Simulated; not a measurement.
# Si on Au(100): change of the work function, part 4 of 4

How does Si on the hollow site change the work function of Au(100) as the layer fills?

Plane-wave DFT, PBE, built-in PAW.

So far, work function, upper face (eV): step 2 (the clean slab) 5.09; step 3 (the covered slab, k-mesh 5×5×1, coverage 0.25 ML) 4.93; step 4 (adsorbate added, k-mesh 5×5×1, coverage 0.5 ML) 4.79; step 5 (the covered slab, k-mesh 10×10×1, coverage 1 ML) 4.92; step 7 (the slab at 0.25 ML, atoms frozen) 4.93.

**8. The substrate of the 0.25 ML cell alone**

System of this step: Si/Au(100), substrate alone, atoms held. The cell holds 16 atoms: 16 Au. Cell: a = 5.770 Å, b = 5.770 Å, c = 25.914 Å, α = 90.0°, β = 90.0°, γ = 90.0°. Vacuum lies along c.

The second part, atoms unmoved.

Contents of input.yaml:

```yaml
crystal:
  lattice:
    - [5.7699913344, 0.0, 0.0]
    - [0.0, 5.7699913344, 0.0]
    - [0.0, 0.0, 25.9141224584]
  atoms:
    - { symbol: Au, position: [0.25, 0.25, 0.3473009752] }
    - { symbol: Au, position: [0.0, 0.0, 0.4260225295] }
    - { symbol: Au, position: [0.25, 0.25, 0.508235556] }
    - { symbol: Au, position: [-0.0086338339, -0.0086338339, 0.5941964307] }
    - { symbol: Au, position: [0.25, 0.75, 0.3473009752] }
    - { symbol: Au, position: [0.0, 0.5, 0.4260225295] }
    - { symbol: Au, position: [0.25, 0.75, 0.5087954772] }
    - { symbol: Au, position: [-0.0086338339, 0.5086338339, 0.5941964307] }
    - { symbol: Au, position: [0.75, 0.25, 0.3473009752] }
    - { symbol: Au, position: [0.5, 0.0, 0.4260225295] }
    - { symbol: Au, position: [0.75, 0.25, 0.5087954772] }
    - { symbol: Au, position: [0.5086338339, -0.0086338339, 0.5941964307] }
    - { symbol: Au, position: [0.75, 0.75, 0.3473009752] }
    - { symbol: Au, position: [0.5, 0.5, 0.4260225295] }
    - { symbol: Au, position: [0.75, 0.75, 0.5098710391] }
    - { symbol: Au, position: [0.5086338339, 0.5086338339, 0.5941964307] }
kpoints:
  mp_grid: { grid: [5, 5, 1] }
hamiltonian:
  xc: pbe
scf:
  occupations: { method: fermi_dirac, width: 0.1 }
  convergence: { dr2_threshold: 1.0e-08 }
efield:
  axis: 3
  dipole_correction: true
  ramp_position: 0.97
  ramp_width: 0.06
output:
  write_potential: true
  write_density: true
  volumetric_format: npy
```

On the command line:

```
$ dft run input.yaml --threads 4 --pin off --max-ram 12288MiB --backend cpu --events-out ev --progress --plain --runs-dir out
```

Numbers of over 12 decimals in the logs are rounded to 6 here.

The log of the run:

```text
[...]
Crystal: 16 atoms, lattice volume = 862.754 Å³
Basis set: ecut = 420 eV, 16939 PW (Γ)
Bands: 183, of which v1, the nominal top of the filled ones, is band 152 counted from 1 (151 counted from 0)
Symmetry: 8 space group operations
[...]
k-points: 6 of 25
[...]
SCF iter   1: F=—  HF=-210385.613307 eV  |F-HF|=—  |Δ(HF+E_count)|=         —  Δρ=3.02e-3  dr2=1.04e0  ethr=1.77e-3  p=-0.009 e·Å  D=-1.90e-3 V/Å  ΔV_dip=0.05 eV  dr2_dipole=8.47e-3  V_vac-E_F(+/−)=4.72/4.67 eV  ⟨swp⟩=7.5  Hψ=4501  notcnv=0  defer=56
[...]
SCF iter   9: F=-210385.552171 eV  HF=-210385.552171 eV  |F-HF|=3.26e-9  |Δ(HF+E_count)|=   1.85e-8  Δρ=5.69e-7  dr2=3.39e-9  ethr=3.29e-12  p=-0.017 e·Å  D=-3.48e-3 V/Å  ΔV_dip=0.09 eV  dr2_dipole=1.86e-11  V_vac-E_F(+/−)=5.14/5.05 eV  ⟨swp⟩=21.0  Hψ=4968  notcnv=0
SCF 1 converged in 9 iterations: F = -210385.552171 eV  dr2 = 3.39e-9
[...]
SCF converged after 9 iterations
Free energy (F): -210385.552171 eV
[...]
Internal energy: -210385.362926 eV  (E = F + TS)
E sigma→0 (E₀):  -210385.457549 eV
Entropy (-TS):   -0.189245 eV (-11.828 meV/atom)
Fermi energy:    2.993777 eV
Dipole field:    D = -0.003482 V/Å  (p = -0.016602 e·Å, saw-weighted, corrected)
Work function:   Φ+ = 5.1445 eV   Φ− = 5.0543 eV
[...]
--- Band table (eV; the first three rows and the last of 6) ---
  k-point 0: bands = [... 148 lower, 2.8551, 2.8630, 2.9123, 2.9123, 3.1368, 3.1368, 3.3045, 3.3079, ... 27 higher]
  k-point 1: bands = [... 148 lower, 1.6587, 2.8098, 3.0969, 3.1271, 3.1422, 3.5920, 3.6895, 4.7246, ... 27 higher]
  k-point 2: bands = [... 148 lower, 1.3709, 2.0618, 3.5607, 3.5664, 3.6283, 4.1115, 4.1139, 4.5608, ... 27 higher]
  k-point 5: bands = [... 148 lower, 1.0990, 1.4829, 1.4841, 2.1605, 2.2666, 3.0142, 3.0159, 3.8169, ... 27 higher]
```

Wall time 42 s (4 threads of Arm Neoverse V1, shared host); peak memory 3.2 GiB; 2.7 min of CPU time.

This step gave:

- energy at zero smearing: -210385.4575 eV
- work function, upper face: 5.145 eV
- work function, lower face: 5.054 eV
- dipole along the normal: -0.01660 e·Å
- step between the vacuum levels: 0.09024 eV

The work function of the upper face is 5.14 eV.

**9. The adsorbate layer of the 0.25 ML cell alone**

System of this step: Si/Au(100), adsorbate layer alone, atoms held. The cell holds 1 atom: 1 Si. Cell: a = 5.770 Å, b = 5.770 Å, c = 25.914 Å, α = 90.0°, β = 90.0°, γ = 90.0°. Vacuum lies along c.

The third part; a free layer of atoms may carry a moment, so spin is on.

input.yaml, the sections that differ from step 8:

```yaml
crystal:
  lattice:
    - [5.7699913344, 0.0, 0.0]
    - [0.0, 5.7699913344, 0.0]
    - [0.0, 0.0, 25.9141224584]
  atoms:
    - { symbol: Si, position: [0.25, 0.25, 0.6408030878], spin: 1.0 }
magnetization:
  spin_polarized: true
# kpoints, hamiltonian, scf, efield, output: as in step 8
```

The log of the run:

```text
[...]
Crystal: 1 atoms, lattice volume = 862.754 Å³
Basis set: ecut = 420 eV, 16939 PW (Γ)
Bands: 7, of which v1, the nominal top of the filled ones, is band 2 counted from 1 (1 counted from 0)
Symmetry: 8 space group operations
k-points: 6 of 25
[...]
Starting moments: Σ|m| = 1 μB on 1 of 1 site
[...]
SCF iter  12: F=—  HF=-631.424811 eV  |F-HF|=—  |Δ(HF+E_count)|=   1.43e-5  Δρ=2.41e-5 (↑2.41e-5 ↓5.98e-6)  dr2=4.26e-6  dr2_m=1.78e-6  M=2.000 μB ∫|m|=2.000 μB  β_m=1.20  ethr=2.50e-10  p=-0.000 e·Å  D=-3.04e-8 V/Å  ΔV_dip=0.00 eV  dr2_dipole=5.71e-14  V_vac-E_F(+/−)=4.59/4.59 eV  ⟨swp⟩=7.9  Hψ=545  notcnv=0
[...]
spin-set hold released at iteration 12 (site moments contracting): the magnetisation degrees of freedom join the quasi-Newton model from the next iteration; the mixer history was flushed
SCF iter  13: F=—  HF=-631.424819 eV  |F-HF|=—  |Δ(HF+E_count)|=   7.90e-6  Δρ=3.14e-5 (↑3.14e-5 ↓5.36e-6)  dr2=1.73e-5  dr2_m=1.35e-6  M=2.000 μB ∫|m|=2.000 μB  β_m=1.20  ethr=3.59e-10  p=-0.000 e·Å  D=-7.68e-8 V/Å  ΔV_dip=0.00 eV  dr2_dipole=6.23e-15  V_vac-E_F(+/−)=4.59/4.59 eV  ⟨swp⟩=3.5  Hψ=150  notcnv=0
density mixer auto → broyden: no gap read (density of states about μ 1.56 of a free-electron gas's, 12 screened modes)
SCF iter  14: F=—  HF=-631.424819 eV  |F-HF|=—  |Δ(HF+E_count)|=   6.54e-7  Δρ=5.57e-5 (↑5.57e-5 ↓3.21e-5)  dr2=9.82e-5  dr2_m=1.19e-6  M=2.000 μB ∫|m|=2.000 μB  β_m=1.20  ethr=3.59e-10  p=-0.000 e·Å  D=-1.98e-7 V/Å  ΔV_dip=0.00 eV  dr2_dipole=1.10e-13  V_vac-E_F(+/−)=4.59/4.59 eV  ⟨swp⟩=4.2  Hψ=170  notcnv=0
[...]
SCF iter  18: F=-631.424816 eV  HF=-631.424816 eV  |F-HF|=8.13e-11  |Δ(HF+E_count)|=   2.22e-7  Δρ=2.02e-7 (↑2.02e-7 ↓1.18e-7)  dr2=1.61e-9  dr2_m=6.28e-11  M=2.000 μB ∫|m|=2.000 μB  ethr=2.50e-10  p=-0.000 e·Å  D=-1.18e-7 V/Å  ΔV_dip=0.00 eV  dr2_dipole=3.39e-15  V_vac-E_F(+/−)=4.59/4.59 eV  ⟨swp⟩=2.8  Hψ=458  notcnv=0
SCF 1 converged in 18 iterations: F = -631.424816 eV  dr2 = 1.61e-9
[...]
at 1 of the mixer's solves, the last at iteration 13, it left a direction of its history that read negative out of its fit and stepped the other way along it
[...]
this state was not tested for a lower state beside it, because the mixer in use, unlike msr1, does not test its closes by its own steps (another_mixer; see scf.mixing.algorithm and scf.lower_state_search)
SCF converged after 18 iterations
Magnetization: 2.0000 μB (3.0000 up, 1.0000 down)
Absolute magnetization: 2.0000 μB (∫|ρ↑−ρ↓|, with the PAW one-centre terms)
[...]
Per-site moments (μB) at R_I (Å): [(1.886494, 2.38012142544)]
Free energy (F): -631.424816 eV
[...]
Internal energy: -631.264269 eV  (E = F + TS)
E sigma→0 (E₀):  -631.344543 eV
Entropy (-TS):   -0.160547 eV (-160.547 meV/atom)
Fermi energy:    -4.302201 eV
Dipole field:    D = -0.000000 V/Å  (p = -0.000000 e·Å, saw-weighted, corrected)
Work function:   Φ+ = 4.5904 eV   Φ− = 4.5904 eV
[...]
--- Band table (eV; the first three rows and the last of 12) ---
[...]
```

Elapsed: 5.4 s, on 4 threads; peak memory 0.8 GiB.

Numbers from this step:

| Property | Result |
| --- | --- |
| energy at zero smearing | -631.3445 eV |
| total moment | 2.000 μB |
| site moments | 1.886 μB |
| work function, upper face | 4.590 eV |
| dipole along the normal | -3.85e-7 e·Å |

Site moment by atom:

```tsv
atom	site moment (μB)
Si1	1.89
```

The free layer carries a moment of 2.0 μB a cell.

**10. Where the charge went at 0.25 ML**

This step: plane-wave DFT, PBE, built-in PAW; density difference on adsorption.

The densities of the parts are taken from that of the whole and averaged over planes; the first moment of what is left gives the step in the potential.

Numbers from this step:

```
largest charge moved                 : -0.003295 e/Å²
potential step from the moved charge : -0.2221 eV
```

Planar mean, whole system less its parts. Electron density difference against z:

z (Å), electron density difference (e/Å³) and a bar from the least value:
```
        4    0.00000 ###################
        5    0.00000 ###################
        6   -0.00003 ###################
        7   -0.00013 ###################
        8    0.00005 ###################
        9    0.00027 ####################
       10   -0.00022 ##################
       11    0.00011 ####################
       12    0.00021 ####################
       13    0.00034 ####################
       14    0.00216 ###########################
       15   -0.00528 
       16    0.00297 ##############################
       17    0.00041 #####################
       18   -0.00139 ##############
       19   -0.00031 ##################
       20   -0.00005 ###################
       21   -0.00001 ###################
       22    0.00000 ###################
```

Planar mean, whole system less its parts. The electrons moved below z by z:

```tsv
z (Å)	electrons moved below z (e/Å²)
4	-2.5e-7
5	-2.3e-6
6	-1.7e-5
7	-9.7e-5
8	-2.1e-4
9	-2.0e-6
10	7.2e-5
11	-7.7e-5
12	9.0e-5
13	3.1e-6
14	0.00166
15	-0.00104
16	-0.00281
17	0.00231
18	8.4e-4
19	1.5e-4
20	2.0e-5
21	2.3e-6
22	3.2e-7
```

**11. Varying the input**

This step: plane-wave DFT, PBE, built-in PAW.

System of this step: Si/Au(100). The cell holds 5 atoms: 4 Au and 1 Si. Cell: a = 2.885 Å, b = 2.885 Å, c = 25.914 Å, α = 90.0°, β = 90.0°, γ = 90.0°. Vacuum lies along c.

An input spoilt on purpose, to show how the run answers: it repeats the earlier run at 1 ML with scf.n_extra_bands to 0 and scf.occupations from method: fermi_dirac, width: 0.1 to method: fermi_dirac, width: 0.3, and scf.max_iter set to 50.

Contents of input.yaml:

```yaml
crystal:
  lattice:
    - [2.8849956672, 0.0, 0.0]
    - [0.0, 2.8849956672, 0.0]
    - [0.0, 0.0, 25.9141224584]
  atoms:
    - { symbol: Au, position: [0.5, 0.5, 0.3473009752] }
    - { symbol: Au, position: [0.0, 0.0, 0.4260225295] }
    - { symbol: Au, position: [0.5, 0.5, 0.5089490055] }
    - { symbol: Au, position: [0.0, 0.0, 0.5909006734] }
    - { symbol: Si, position: [0.5, 0.5, 0.6526990248] }
kpoints:
  mp_grid: { grid: [10, 10, 1] }
hamiltonian:
  xc: pbe
scf:
  occupations: { method: fermi_dirac, width: 0.3 }
  convergence: { dr2_threshold: 1.0e-08 }
  n_extra_bands: 0
  max_iter: 50
efield:
  axis: 3
  dipole_correction: true
  ramp_position: 0.97
  ramp_width: 0.06
relax:
  f_tol: 0.02
  max_steps: 60
  constraints: [{ sites: [0, 1] }]
output:
  bader: true
  write_potential: true
  write_density: true
  volumetric_format: npy
```

The log of the run:

```text
Error: inconsistent input (scf.n_extra_bands, scf.occupations.method): n_bands = 40 leaves no empty band above the 40 bands per channel that the deck's 80 electrons occupy, and the occupations search for the Fermi level (a smearing at a finite width, or tetrahedra): a level found among occupied bands alone can fill a metal as an insulator; raise scf.n_extra_bands until at least 41 bands are solved (omitted, it auto-derives to 54) (see scf.n_extra_bands in the input reference)
```

Run time: 0.06 s. Hardware: 4 threads; peak memory 0.076 GiB.

The program refused the input before any cycle.

The program's message: “Error: inconsistent input (scf.n_extra_bands, scf.occupations.method): n_bands = 40 leaves no empty band above the 40 bands per channel that the deck's 80 electrons occupy, and the occupations search …”

The fault put into the input: too few bands.

**12. Varying the input: scf.convergence.dr2_threshold = 1e-11**

System of this step: Au(100). The cell holds 4 atoms: 4 Au. Its edges and angles: a = 2.885 Å, b = 2.885 Å, c = 24.120 Å, α = 90.0°, β = 90.0°, γ = 90.0°. Vacuum lies along c.

Another changed input: it repeats the earlier run at 0 ML with scf.convergence.dr2_threshold from 1e-08 to 1e-11.

input.yaml, the sections that differ from step 11:

```yaml
crystal:
  lattice:
    - [2.8849956672, 0.0, 0.0]
    - [0.0, 2.8849956672, 0.0]
    - [0.0, 0.0, 24.12]
  atoms:
    - { symbol: Au, position: [0.5, 0.5, 0.3731343284] }
    - { symbol: Au, position: [0.0, 0.0, 0.4577114428] }
    - { symbol: Au, position: [0.5, 0.5, 0.5422885572] }
    - { symbol: Au, position: [0.0, 0.0, 0.6268656716] }
scf:
  occupations: { method: fermi_dirac, width: 0.1 }
  convergence: { dr2_threshold: 1.0e-11 }
output:
  write_potential: true
  write_density: true
  volumetric_format: npy
# kpoints, hamiltonian, efield, relax: as in step 11
```

The log of the run:

```text
[...]
Crystal: 4 atoms, lattice volume = 200.756 Å³
Basis set: ecut = 420 eV, 3901 PW (Γ), exchange–correlation on 40×40×324 points (8 copies of the dense FFT grid, shifted against one another)
Bands: 46, of which v1, the nominal top of the filled ones, is band 38 counted from 1 (37 counted from 0)
Symmetry: 8 space group operations
k-points: 21 of 100
[...]
SCF iter   1: F=—  HF=-52596.391833 eV  |F-HF|=—  |Δ(HF+E_count)|=         —  Δρ=3.01e-3  dr2=2.11e-1  ethr=1.77e-3  p=0.000 e·Å  D=2.95e-13 V/Å  ΔV_dip=-0.00 eV  dr2_dipole=3.71e-8  V_vac-E_F(+/−)=4.70/4.70 eV  ⟨swp⟩=8.4  Hψ=4287  notcnv=0  defer=5
[...]
SCF iter  11: F=-52596.382319 eV  HF=-52596.382319 eV  |F-HF|=1.82e-10  |Δ(HF+E_count)|=  2.33e-10  Δρ=2.60e-8  dr2=3.13e-12  ethr=1.00e-12  p=-0.000 e·Å  D=-3.87e-9 V/Å  ΔV_dip=0.00 eV  dr2_dipole=3.05e-18  V_vac-E_F(+/−)=5.04/5.04 eV  ⟨swp⟩=7.1  Hψ=4762  notcnv=0
SCF 1 converged in 11 iterations: F = -52596.382319 eV  dr2 = 3.13e-12
[...]
relax step   1: F+E_penalty+E_count = -52596.38231929 eV  Δ(F+E_penalty+E_count) = +0.000e0 eV  max|allowed force component| = 3.398e-1 eV/Å  Δτ_max = 0.0000 Å  (11 SCF iters, accepted)
[...]
SCF iter  11: F=-52596.420034 eV  HF=-52596.420034 eV  |F-HF|=4.37e-11  |Δ(HF+E_count)|=   1.14e-9  Δρ=4.44e-8  dr2=7.42e-12  ethr=1.00e-12  p=-0.002 e·Å  D=-1.82e-3 V/Å  ΔV_dip=0.04 eV  dr2_dipole=6.04e-14  V_vac-E_F(+/−)=5.09/5.05 eV  ⟨swp⟩=7.2  Hψ=4788  notcnv=0
SCF 2 converged in 11 iterations: F = -52596.420034 eV  dr2 = 7.42e-12
[...]
relax step   2: F+E_penalty+E_count = -52596.42003361 eV  Δ(F+E_penalty+E_count) = -3.771e-2 eV  max|allowed force component| = 3.102e-2 eV/Å  Δτ_max = 0.1954 Å  (11 SCF iters, accepted)
SCF iter   1: F=—  HF=-52596.420135 eV  |F-HF|=—  |Δ(HF+E_count)|=         —  Δρ=1.43e-4  dr2=6.88e-5  ethr=5.75e-7  p=-0.002 e·Å  D=-1.82e-3 V/Å  ΔV_dip=0.04 eV  dr2_dipole=9.17e-6  V_vac-E_F(+/−)=5.09/5.05 eV  ⟨swp⟩=3.0  Hψ=2210  notcnv=0  defer=30
[...]
SCF iter   8: F=-52596.420109 eV  HF=-52596.420109 eV  |F-HF|=2.04e-10  |Δ(HF+E_count)|=  3.35e-10  Δρ=3.80e-8  dr2=4.11e-12  ethr=1.00e-12  p=-0.002 e·Å  D=-1.88e-3 V/Å  ΔV_dip=0.05 eV  dr2_dipole=2.12e-13  V_vac-E_F(+/−)=5.09/5.05 eV  ⟨swp⟩=7.1  Hψ=4775  notcnv=0
SCF 3 converged in 8 iterations: F = -52596.420109 eV  dr2 = 4.11e-12
relax step   3: F+E_penalty+E_count = -52596.42010929 eV  Δ(F+E_penalty+E_count) = -7.568e-5 eV  max|allowed force component| = 4.203e-3 eV/Å  Δτ_max = 0.0054 Å  (8 SCF iters, accepted)
[...]
SCF converged after 8 iterations
Free energy (F): -52596.420109 eV
[...]
Internal energy: -52596.372691 eV  (E = F + TS)
E sigma→0 (E₀):  -52596.396400 eV
Entropy (-TS):   -0.047418 eV (-11.854 meV/atom)
Fermi energy:    3.628019 eV
Dipole field:    D = -0.001881 V/Å  (p = -0.002087 e·Å, saw-weighted, corrected)
Work function:   Φ+ = 5.0910 eV   Φ− = 5.0456 eV
[...]
--- Forces (eV/Å), atoms counted from 1 ---
  atom   1  Au    -0.00000000    -0.00000000    -0.33440833
  atom   2  Au     0.00000000    -0.00000000     0.33592265
  atom   3  Au    -0.00000000     0.00000000    -0.00420321
  atom   4  Au     0.00000000    -0.00000000     0.00268888
  max |Σ_I F_I| component: 1.63e-8 eV/Å
--- Band table (eV; the first three rows and the last of 21) ---
  k-point 0: bands = [... 34 lower, 1.2703, 1.6683, 1.7592, 1.8260, 1.8260, 3.0709, 4.8215, 8.4414, ... 4 higher]
  k-point 1: bands = [... 34 lower, 1.4472, 1.5201, 1.6488, 1.6665, 1.8696, 3.4763, 5.3920, 8.5891, ... 4 higher]
  k-point 2: bands = [... 34 lower, 1.2997, 1.3405, 1.6430, 1.8266, 2.0000, 4.3013, 6.6246, 8.9316, ... 4 higher]
  k-point 20: bands = [... 34 lower, 2.4604, 2.5465, 5.9561, 5.9561, 8.1512, 8.1512, 8.8238, 8.8336, ... 4 higher]
--- Relaxed structure (3 steps of the walk, 3 accepted, 0 SCFs on fresh bases) ---
  F+E_penalty+E_count = -52596.42010929 eV   max|allowed force component| = 4.203e-3 eV/Å
  atoms:
    - { symbol: Au, position: [0.5, 0.5, 0.373134] }
    - { symbol: Au, position: [0.0, 0.0, 0.457711] }
    - { symbol: Au, position: [0.5, 0.5, 0.546806] }
    - { symbol: Au, position: [1.2975418842363623e-17, 0, 0.634854] }
```

Elapsed: 15 s, on 4 threads; peak memory 0.54 GiB; 59 s of CPU time.

Relaxation path:

```tsv
step	energy less that of the first step (eV)	largest force component (eV/Å)
1	0.0000	0.3398
2	-0.0377	0.0310
3	-0.0378	0.0042
```

Forces are held to the 8 operations that the run works with; a distortion that breaks them can't arise in this run.

The atoms that moved most (Å):

```tsv
atom	dx	dy	dz	length
Au4	0.000	0.000	0.193	0.193
Au3	0.000	0.000	0.109	0.109
```

The relaxed structure:

```cif
data_structure
_symmetry_space_group_name_H-M 'P 1'
_symmetry_Int_Tables_number 1
_cell_length_a 2.8850
_cell_length_b 2.8850
_cell_length_c 24.1200
_cell_angle_alpha 90.000
_cell_angle_beta 90.000
_cell_angle_gamma 90.000
_cell_volume 200.76
loop_
_atom_site_label
_atom_site_type_symbol
_atom_site_fract_x
_atom_site_fract_y
_atom_site_fract_z
_atom_site_occupancy
Au1 Au 0.50000 0.50000 0.37313 1
Au2 Au 0.00000 0.00000 0.45771 1
Au3 Au 0.50000 0.50000 0.54681 1
Au4 Au 0.00000 0.00000 0.63485 1
```

Numbers from this step:

* energy at zero smearing: -52596.3964 eV
* work function, upper face: 5.091 eV
* work function, lower face: 5.046 eV
* dipole along the normal: -0.002087 e·Å
* step between the vacuum levels: 0.04538 eV

```tsv
quantity	this run	earlier run	difference
work function, upper face (eV)	5.091	5.091	4.2e-4
work function, lower face (eV)	5.046	5.046	-2.9e-4
dipole along the normal (e·Å)	-0.002087	-0.002054	-3.3e-5
```

Nothing in the table moves by 0.01 in its unit (for the dipole 0.5 % and 5e-5 e·Å). The run took 30 SCF cycles against 21.

**13. Outcome**

```yaml
work_function_of_the_clean_face: 5.09 eV
work_function_at_0p25_ml: 4.93 eV
work_function_at_0p5_ml: 4.79 eV
work_function_at_1_ml: 4.92 eV
dipole_per_adsorbate_at_0p25_ml_positive_end_outwards: 0.16 D
step_of_the_potential_from_the_moved_charge_at_0p25_ml_upper_less_lower_side_atoms_held: -0.222 eV
```

**Reading.** Si lowers the work function of Au(100) at the lowest coverage, by 0.16 eV: the adsorbate layer has its positive end outwards. The work function passes a minimum near 0.5 ML among the coverages run and rises again. The slab has 4 layers, at the tabulated experimental lattice constant, one starting site was run, and quantum-size effects of a slab this thin can reach one or two tenths of an eV.

[Logs are printed without paths, hosts, clocks, repeated set-up lines and the standing remarks that a program may print on its own settings, such as how far it seeks lower states.]

[Hosts, paths, dates, database ids (printed as entryN), source tags and the programs' standing remarks are cut or masked in the printed files.]

[Maps of the electrostatic potential energy from the program leave out the sawtooth potential of an applied field or a dipole correction, so their vacuum need not be flat; planar profiles and work functions include it.]
